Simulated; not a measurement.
# NbGe2N4 monolayer in a perpendicular field, part 2 of 4

What dipole does a perpendicular field induce in the NbGe2N4 monolayer? A positive field points along +c.

Plane-wave DFT, LDA, built-in PAW (the session's first sound run).

So far. Step 2 (Relaxation): The lattice constant a goes from 3.020 to 3.026 Å.

## 3. Single point, field 0, start network

A sawtooth potential applies the field, turning back in the middle of the vacuum. With the dipole correction the typed value is the field outside the slab. The induced dipole is small, so the SCF threshold is tight.

The cell differs from the one that the last finished run ended in (c 45.826 → 25.296 Å).

Input file input.yaml:

```yaml
crystal:
  lattice:
    - [3.026410253, 0.0, 0.0]
    - [-1.5132051265, 2.6209481613, 0.0]
    - [0.0, 0.0, 25.2957622299]
  atoms:
    - { symbol: "N", position: [0.0, 0.0, 0.3557908205] }
    - { symbol: Ge, position: [0.3333333333, 0.6666666667, 0.3789399535] }
    - { symbol: "N", position: [0.3333333333, 0.6666666667, 0.4522682449] }
    - { symbol: Nb, position: [0.0, 0.0, 0.5] }
    - { symbol: "N", position: [0.3333333333, 0.6666666667, 0.5477317551] }
    - { symbol: Ge, position: [0.3333333333, 0.6666666667, 0.6210600465] }
    - { symbol: "N", position: [0.0, 0.0, 0.6442091795] }
kpoints:
  mp_grid: { grid: [18, 18, 1] }
  band_path:
    path: [[0, 0, 0], [0.5, 0, 0], [0.33333333, 0.33333333, 0], [0, 0, 0]]
    npoints: 16
hamiltonian:
  xc: lda
scf:
  occupations: { method: fermi_dirac, width: 0.05 }
  convergence: { dr2_threshold: 1.0e-10 }
efield:
  axis: 3
  dipole_correction: true
  ramp_position: 0.97
  ramp_width: 0.06
  amplitude: 0
output:
  dos: { projected: true, e_range: [-6, 5] }
  bader: true
  write_potential: true
  write_density: true
  volumetric_format: npy
  elf: true
```

The run is started by

```bash
$ dft run input.yaml --threads 4 --pin off --max-ram 6144MiB --backend cpu --events-out ev --progress --plain --runs-dir out
```

Numbers of over 12 decimals in the logs are rounded to 6 here.

The program printed:

```text
[...]
Crystal: 7 atoms, lattice volume = 200.648 Å³
Basis set: ecut = 420 eV, 3853 PW (Γ)
Bands: 38, of which v1, the nominal top of the filled ones, is band 31 counted from 1 (30 counted from 0)
Symmetry: 6 space group operations
k-points: 37 of 324 (time reversal used)
[...]
SCF iter   1: F=—  HF=-14372.595705 eV  |F-HF|=—  |Δ(HF+E_count)|=         —  Δρ=8.15e-3  dr2=1.25e-1  ethr=1.77e-3  p=0.000 e·Å  D=7.83e-15 V/Å  ΔV_dip=-0.00 eV  dr2_dipole=1.24e-9  V_vac-E_F(+/−)=6.05/6.05 eV  ⟨swp⟩=8.8  Hψ=6825  notcnv=0  defer=2
efield: sawtooth ramp at fractional position 0.9700 (set: `efield.ramp_position`, or a place that a band, a saddle search or an elastic batch's reference lends), width 0.0600; the density the first Hamiltonian is built on has a dipole p = 0.000 e·Å; the dipole correction subtracts the counter field D = 7.83e-15 V/Å, which shifts the + side's vacuum level by -0.00 eV against the − side's; the planar-averaged density in the ramp window peaks in size at 1.1e-5 e/Å³
[...]
SCF iter   2: F=—  HF=-14372.592312 eV  |F-HF|=—  |Δ(HF+E_count)|=   3.39e-3  Δρ=7.58e-3  dr2=1.04e-1  ethr=2.05e-4  p=0.000 e·Å  D=1.36e-5 V/Å  ΔV_dip=-0.00 eV  dr2_dipole=4.77e-11  V_vac-E_F(+/−)=6.14/6.14 eV  ⟨swp⟩=4.1  Hψ=3684  notcnv=0  defer=68
[...]
SCF iter  12: F=-14372.562451 eV  HF=-14372.562451 eV  |F-HF|=9.28e-11  |Δ(HF+E_count)|=   1.38e-9  Δρ=1.12e-7  dr2=1.67e-11  ethr=1.00e-12  p=0.000 e·Å  D=9.92e-8 V/Å  ΔV_dip=-0.00 eV  dr2_dipole=1.77e-16  V_vac-E_F(+/−)=6.03/6.03 eV  ⟨swp⟩=11.0  Hψ=4508  notcnv=0
SCF 1 converged in 12 iterations: F = -14372.562451 eV  dr2 = 1.67e-11
[...]
NSCF: frozen V_eff on 49 k-points
efield: sawtooth ramp at fractional position 0.9700 (kept from the solve that this one continues, or follows in the run), width 0.0600; the density the first Hamiltonian is built on has a dipole p = 0.000 e·Å; the dipole correction subtracts the counter field D = 9.92e-8 V/Å, which shifts the + side's vacuum level by -0.00 eV against the − side's; the planar-averaged density in the ramp window peaks in size at 1.9e-6 e/Å³
[...]
SCF converged after 12 iterations
Free energy (F): -14372.562451 eV
[...]
Internal energy: -14372.533656 eV  (E = F + TS)
E sigma→0 (E₀):  -14372.548053 eV
Entropy (-TS):   -0.028796 eV (-4.114 meV/atom)
Fermi energy:    1.127188 eV
Dipole field:    D = 0.000000 V/Å  (p = 0.000000 e·Å, saw-weighted, corrected)
Work function:   Φ+ = 6.0310 eV   Φ− = 6.0310 eV
Levels:          The Fermi level and band energies are counted from a zero that moves with the ramp; work functions are not
[...]
--- Band table (eV; the first three rows and the last of 37) ---
  k-point 0: bands = [... 27 lower, -0.9154, -0.9154, -0.3953, 1.7384, 3.4260, 3.8938, 5.0365, 5.0365, ... 3 higher]
  k-point 1: bands = [... 27 lower, -1.0260, -0.9702, -0.2826, 1.8571, 3.5757, 3.7738, 5.0311, 5.1459, ... 3 higher]
  k-point 2: bands = [... 27 lower, -1.1793, -1.1225, -0.1911, 1.9528, 3.6580, 3.8882, 5.0173, 5.2278, ... 3 higher]
  k-point 36: bands = [... 27 lower, -2.1678, -0.7512, -0.1034, 1.5663, 3.6156, 5.5274, 5.6805, 6.5547, ... 3 higher]
--- Bader charges: 7 sites ---
  site symbol  charge [e]  shift [e]
     0      N     -1.4515     0.0177
     1     Ge      1.9562     0.0231
     2      N     -1.4900     0.0056
     3     Nb      1.9707     0.0002
     4      N     -1.4900     0.0056
     5     Ge      1.9562     0.0231
     6      N     -1.4515     0.0177
  estimated error of the sums over rays = 4.7e-4 e
```

Run time: 31 s. Hardware: 4 threads of Arm Neoverse V1, shared host; peak memory 0.67 GiB.

Numbers from this step:

| Property | Result |
| --- | --- |
| energy at zero smearing | -14372.5481 eV |
| work function, upper face | 6.031 eV |
| dipole along the normal | 9.02e-8 e·Å |

Running mean over a fixed 2.7 Å (it still follows the layers) of the planar mean; the ramp of the sawtooth is left out. Electron's electrostatic potential energy less the Fermi level against z:

| z (Å) | electron's electrostatic potential energy less the Fermi level (eV) |
| --- | --- |
| 3.5 | 6.03 |
| 4.0 | 6.03 |
| 4.5 | 6.03 |
| 5.0 | 6.03 |
| 5.5 | 6.03 |
| 6.0 | 6.01 |
| 6.5 | 5.94 |
| 7.0 | 5.58 |
| 7.5 | 3.67 |
| 8.0 | -0.395 |
| 8.5 | -4.19 |
| 9.0 | -6.72 |
| 9.5 | -7.68 |
| 10.0 | -8.20 |
| 10.5 | -7.30 |
| 11.0 | -6.72 |
| 11.5 | -8.69 |
| 12.0 | -11.1 |
| 12.5 | -12.6 |
| 13.0 | -12.2 |
| 13.5 | -10.2 |
| 14.0 | -7.69 |
| 14.5 | -6.62 |
| 15.0 | -7.88 |
| 15.5 | -8.05 |
| 16.0 | -7.41 |
| 16.5 | -5.88 |
| 17.0 | -2.78 |
| 17.5 | 1.38 |
| 18.0 | 4.78 |
| 18.5 | 5.80 |
| 19.0 | 5.99 |
| 19.5 | 6.02 |
| 20.0 | 6.03 |
| 20.5 | 6.03 |
| 21.0 | 6.03 |
| 21.5 | 6.03 |
| 22.0 | 6.03 |

The density of states has structure finer than the step of the table below, so its rows give means over 0.25 eV, whole bins alone (the curve runs from -6 to 1.99 eV). Peaks (eV: height): -5.390: 6.39, -4.900: 10.2, -2.910: 7.68, -2.750: 7.40, -2.390: 6.17, -1.840: 6.85, -0.130: 9.78.

The density of states by energy, zero at the Fermi level; means over each step:

energy (eV), density of states (states/eV a cell) and a bar:
```
    -5.75        3.1 ################
    -5.50        3.4 #################
    -5.25        3.3 #################
    -5.00        4.1 #####################
    -4.75        5.3 ###########################
    -4.50        4.5 #######################
    -4.25        3.9 ####################
    -4.00        2.9 ###############
    -3.75        2.6 #############
    -3.50        2.2 ###########
    -3.25        1.8 #########
    -3.00        4.7 ########################
    -2.75        5.9 ##############################
    -2.50        4.5 #######################
    -2.25        5.0 ##########################
    -2.00        5.7 #############################
    -1.75        4.3 ######################
    -1.50        2.2 ###########
    -1.25        0.9 ####
    -1.00        0.0 
    -0.75        0.0 
    -0.50        0.0 
    -0.25        1.2 ######
     0.00        4.1 #####################
     0.25        1.3 #######
     0.50        0.5 ###
     0.75        0.8 ####
     1.00        0.0
```

Projected DOS per atom over height of the atomic layer and energy from the Fermi level. Layers: N Ge N Nb N Ge N from below.

Ten even steps from '0' (0.00 states/eV) to '9' (3.08 states/eV), each cell a mean:
```
0000000
0000000
0000000
0001000
0002000
0009000
0000000
0000000
0000000
1010101
4030304
2041402
2032302
3032303
1011101
1011101
1011101
2022202
3122213
1011101
1121211
1110111
```
Columns: height of the atomic layer (Å) from 9 to 16.3 (not evenly spaced); rows upwards: energy from the Fermi level (eV) from -5.96 to 1.96.

The electronic bands at the labelled points (eV, zero at the Fermi level):

| point | band 27 | band 28 | band 29 | band 30 | band 31 | band 32 | band 33 | band 34 |
| --- | --- | --- | --- | --- | --- | --- | --- | --- |
| Γ | -2.78 | -2.04 | -2.04 | -1.52 | 0.61 | 2.30 | 2.77 | 3.91 |
| halfway | -2.69 | -2.66 | -2.56 | -1.60 | 0.12 | 2.83 | 3.18 | 3.91 |
| M | -3.15 | -2.09 | -2.06 | -1.65 | -0.08 | 2.74 | 2.85 | 4.22 |
| halfway | -2.90 | -2.48 | -1.93 | -1.61 | 0.07 | 3.27 | 4.18 | 4.19 |
| K | -3.50 | -3.29 | -1.88 | -1.23 | 0.44 | 2.49 | 4.40 | 4.55 |
| halfway | -2.80 | -2.29 | -2.12 | -1.70 | -0.06 | 3.21 | 3.77 | 4.03 |
| Γ | -2.78 | -2.04 | -2.04 | -1.52 | 0.61 | 2.30 | 2.77 | 3.91 |

Electrostatic potential energy in the ca plane at fractional y = 0.667, with atoms of Ge and N within 0.2 Å of it. With pseudopotentials it is smooth inside the atoms' cores, unlike the true potential.

Ten even steps from '0' (-43 eV) to '9' (7 eV), each cell a mean:
```
99999999999999999999988889999864468999888889
99999999999999999999988889999864468999888889
99999999999999999999987678998876678898876789
99999999999999999999863236864678875478522368
99999999999999999999730014610168850026300148
99999999999999999999730013600068850016300147
99999999999999999999852125752578874367521368
99999999999999999999876568898876678898765689
```
Columns run along c (16.0 Å, from fractional 0.05 to 0.68 of the cell; values clipped at the 3rd and 97th percentile), rows up along a (3.0 Å). Atoms in or near the plane, at fractional coordinates: Ge at (0.38, 0.33), N at (0.45, 0.33), N at (0.55, 0.33), Ge at (0.62, 0.33).

ELF in the ca plane at fractional y = 0.667, with atoms of Ge and N within 0.2 Å of it. It is the smooth field of the valence electrons, not physical close to the nuclei.

Values, 5 rows by 16 columns, each cell a mean:
```
0.00 0.00 0.01 0.15 0.55 0.55 0.14 0.15 0.34 0.20 0.12 0.29 0.61 0.41 0.05 0.00
0.00 0.00 0.00 0.09 0.42 0.45 0.24 0.47 0.26 0.34 0.39 0.29 0.50 0.28 0.03 0.00
0.00 0.00 0.00 0.02 0.18 0.15 0.42 0.66 0.41 0.61 0.66 0.19 0.21 0.09 0.01 0.00
0.00 0.00 0.00 0.01 0.16 0.09 0.43 0.53 0.44 0.57 0.62 0.15 0.17 0.08 0.00 0.00
0.00 0.00 0.00 0.05 0.32 0.36 0.32 0.67 0.29 0.49 0.57 0.27 0.40 0.20 0.02 0.00
```
Columns run along c (16.0 Å, from fractional 0.16 to 0.79 of the cell), rows up along a (3.0 Å). Atoms in or near the plane, at fractional coordinates: Ge at (0.38, 0.33), N at (0.45, 0.33), N at (0.55, 0.33), Ge at (0.62, 0.33).

Valence density in the ca plane at fractional y = 0.667, with atoms of Ge and N within 0.2 Å of it. It is the smooth field of the valence electrons, not physical close to the nuclei.

Ten steps, logarithmic in the rise over the least value, from '0' (0 e/Å³) to '9' (32 e/Å³), each cell a mean:
```
00000000000000000000122110001122211000011211
00000000000000000000122110000122211000011211
00000000000000000000112211111112211111112211
00000000000000000000123432233321123322234310
00000000000000000000137973345431135543389620
00000000000000000000138973345431135543389720
00000000000000000000124542234321123432245310
00000000000000000000112211112222222211112211
```
Columns run along c (16.0 Å, from fractional 0.05 to 0.68 of the cell), rows up along a (3.0 Å). Atoms in or near the plane, at fractional coordinates: Ge at (0.38, 0.33), N at (0.45, 0.33), N at (0.55, 0.33), Ge at (0.62, 0.33).

The work function of the upper face is 6.03 eV.

## 4. Single point, field 0.03 V/Å

Changes to input.yaml since step 3:

```diff
@@ -28,6 +28,4 @@
   ramp_width: 0.06
-  amplitude: 0
+  amplitude: 0.03
 output:
-  dos: { projected: true, e_range: [-6, 5] }
-  bader: true
   write_potential: true
@@ -35,2 +33 @@
   volumetric_format: npy
-  elf: true
```

The program printed:

```text
[...]
Crystal: 7 atoms, lattice volume = 200.648 Å³
Basis set: ecut = 420 eV, 3853 PW (Γ)
Bands: 38, of which v1, the nominal top of the filled ones, is band 31 counted from 1 (30 counted from 0)
Symmetry: 6 space group operations
k-points: 37 of 324 (time reversal used)
[...]
k-point 0: bands = [... 27 lower, -0.9154, -0.9154, -0.3953, 1.7383, 3.4258, 3.8940, 5.0364, 5.0364, ... 3 higher]
  k-point 1: bands = [... 27 lower, -1.0260, -0.9702, -0.2827, 1.8570, 3.5753, 3.7741, 5.0311, 5.1458, ... 3 higher]
  k-point 2: bands = [... 27 lower, -1.1793, -1.1225, -0.1911, 1.9527, 3.6576, 3.8885, 5.0173, 5.2277, ... 3 higher]
  k-point 36: bands = [... 27 lower, -2.1678, -0.7513, -0.1033, 1.5663, 3.6156, 5.5273, 5.6804, 6.5547, ... 3 higher]
[key lines of the parts left out:]
SCF converged after 15 iterations
Free energy (F): -14372.562615 eV
Fermi energy:    1.127169 eV
Dipole field:    D = 0.009822 V/Å  (p = 0.010891 e·Å, saw-weighted, corrected)
```

Run time: 18 s. Hardware: 4 threads; peak memory 0.65 GiB; 68 s of CPU time.

The dipole is 0.0109 e·Å.

## 5. Single point, field -0.03 V/Å

Changes to input.yaml since step 4:

```diff
@@ -28,3 +28,3 @@
   ramp_width: 0.06
-  amplitude: 0.03
+  amplitude: -0.03
 output:
```

The program printed:

```text
[...]
Crystal: 7 atoms, lattice volume = 200.648 Å³
Basis set: ecut = 420 eV, 3853 PW (Γ)
Bands: 38, of which v1, the nominal top of the filled ones, is band 31 counted from 1 (30 counted from 0)
Symmetry: 6 space group operations
k-points: 37 of 324 (time reversal used)
[...]
k-point 0: bands = [... 27 lower, -0.9154, -0.9154, -0.3953, 1.7383, 3.4258, 3.8940, 5.0364, 5.0364, ... 3 higher]
  k-point 1: bands = [... 27 lower, -1.0260, -0.9702, -0.2827, 1.8570, 3.5753, 3.7741, 5.0311, 5.1458, ... 3 higher]
  k-point 2: bands = [... 27 lower, -1.1793, -1.1225, -0.1911, 1.9527, 3.6576, 3.8885, 5.0173, 5.2277, ... 3 higher]
  k-point 36: bands = [... 27 lower, -2.1678, -0.7513, -0.1033, 1.5663, 3.6156, 5.5273, 5.6804, 6.5547, ... 3 higher]
[key lines of the parts left out:]
SCF converged after 15 iterations
Free energy (F): -14372.562615 eV
Fermi energy:    1.127169 eV
Dipole field:    D = -0.009822 V/Å  (p = -0.010891 e·Å, saw-weighted, corrected)
```

Run time: 17 s. Hardware: 4 threads; peak memory 0.65 GiB.

The dipole is -0.0109 e·Å.

## 6. Atoms held, field 0.15 V/Å

Changes to input.yaml since step 5:

```diff
@@ -26,5 +26,5 @@
   dipole_correction: true
-  ramp_position: 0.97
-  ramp_width: 0.06
-  amplitude: -0.03
+  ramp_position: 0.9371
+  ramp_width: 0.1257
+  amplitude: 0.15
 output:
```

The program printed:

```text
[...]
Crystal: 7 atoms, lattice volume = 200.648 Å³
Basis set: ecut = 420 eV, 3853 PW (Γ)
Bands: 38, of which v1, the nominal top of the filled ones, is band 31 counted from 1 (30 counted from 0)
Symmetry: 6 space group operations
k-points: 37 of 324 (time reversal used)
[...]
k-point 0: bands = [... 27 lower, -0.9152, -0.9152, -0.3950, 1.7375, 3.4218, 3.8971, 5.0357, 5.0357, ... 3 higher]
  k-point 1: bands = [... 27 lower, -1.0259, -0.9700, -0.2825, 1.8563, 3.5661, 3.7822, 5.0305, 5.1441, ... 3 higher]
  k-point 2: bands = [... 27 lower, -1.1790, -1.1222, -0.1910, 1.9523, 3.6485, 3.8958, 5.0168, 5.2265, ... 3 higher]
  k-point 36: bands = [... 27 lower, -2.1688, -0.7538, -0.1007, 1.5659, 3.6152, 5.5257, 5.6794, 6.5545, ... 3 higher]
[key lines of the parts left out:]
SCF converged after 15 iterations
Free energy (F): -14372.566535 eV
Fermi energy:    1.126837 eV
Dipole field:    D = 0.049110 V/Å  (p = 0.054456 e·Å, saw-weighted, corrected)
```

Wall time 17 s (4 threads); peak memory 0.65 GiB.

The dipole is 0.0545 e·Å.

## 7. Atoms held, field 0.25 V/Å

Changes to input.yaml since step 6:

```diff
@@ -28,3 +28,3 @@
   ramp_width: 0.1257
-  amplitude: 0.15
+  amplitude: 0.25
 output:
```

The program printed:

```text
[...]
Crystal: 7 atoms, lattice volume = 200.648 Å³
Basis set: ecut = 420 eV, 3853 PW (Γ)
Bands: 38, of which v1, the nominal top of the filled ones, is band 31 counted from 1 (30 counted from 0)
Symmetry: 6 space group operations
k-points: 37 of 324 (time reversal used)
[...]
k-point 0: bands = [... 27 lower, -0.9150, -0.9150, -0.3947, 1.7359, 3.4145, 3.9027, 5.0343, 5.0343, ... 3 higher]
  k-point 1: bands = [... 27 lower, -1.0258, -0.9697, -0.2823, 1.8548, 3.5505, 3.7955, 5.0293, 5.1409, ... 3 higher]
  k-point 2: bands = [... 27 lower, -1.1785, -1.1218, -0.1908, 1.9513, 3.6328, 3.9079, 5.0157, 5.2242, ... 3 higher]
  k-point 36: bands = [... 27 lower, -2.1707, -0.7585, -0.0962, 1.5650, 3.6143, 5.5226, 5.6773, 6.5540, ... 3 higher]
[key lines of the parts left out:]
SCF converged after 15 iterations
Free energy (F): -14372.573797 eV
Fermi energy:    1.126065 eV
Dipole field:    D = 0.081859 V/Å  (p = 0.090770 e·Å, saw-weighted, corrected)
```

Elapsed: 18 s, on 4 threads; peak memory 0.65 GiB; 69 s of CPU time.

The dipole is 0.0908 e·Å.

## 8. Atoms held, field -0.25 V/Å

Changes to input.yaml since step 7:

```diff
@@ -28,4 +28,6 @@
   ramp_width: 0.1257
-  amplitude: 0.25
+  amplitude: -0.25
 output:
+  dos: { projected: true, e_range: [-6, 5] }
+  bader: true
   write_potential: true
@@ -33 +35,2 @@
   volumetric_format: npy
+  elf: true
```

The program printed:

```text
[...]
Crystal: 7 atoms, lattice volume = 200.648 Å³
Basis set: ecut = 420 eV, 3853 PW (Γ)
Bands: 38, of which v1, the nominal top of the filled ones, is band 31 counted from 1 (30 counted from 0)
Symmetry: 6 space group operations
k-points: 37 of 324 (time reversal used)
[...]
k-point 36: bands = [... 27 lower, -2.1711, -0.7590, -0.0966, 1.5646, 3.6139, 5.5221, 5.6769, 6.5535, ... 3 higher]
--- Bader charges: 7 sites ---
  site symbol  charge [e]  shift [e]
     0      N     -1.4440     0.0177
     1     Ge      1.9571     0.0231
     2      N     -1.4889     0.0056
     3     Nb      1.9706     0.0002
     4      N     -1.4910     0.0056
     5     Ge      1.9553     0.0231
     6      N     -1.4590     0.0176
  estimated error of the sums over rays = 5.0e-4 e
[key lines of the parts left out:]
SCF converged after 15 iterations
Free energy (F): -14372.573797 eV
Fermi energy:    1.125640 eV
Dipole field:    D = -0.081859 V/Å  (p = -0.090770 e·Å, saw-weighted, corrected)
```

Run time: 33 s. Hardware: 4 threads; peak memory 0.66 GiB; 2.2 min of CPU time.

The dipole is -0.0908 e·Å.

(Continued in part 3 of 4.)

[Logs are printed without paths, hosts, clocks, repeated set-up lines and the standing remarks that a program may print on its own settings, such as how far it seeks lower states.]

[Hosts, paths, dates, database ids (printed as entryN), source tags and the programs' standing remarks are cut or masked in the printed files.]

[Maps of the electrostatic potential energy from the program leave out the sawtooth potential of an applied field or a dipole correction, so their vacuum need not be flat; planar profiles and work functions include it.]

[The density of states shown here was stored with 400 of the rows of the run's finer table, so its peaks can read low, often by over a quarter, or be missed, and its means over a window can be off by a tenth or more.]
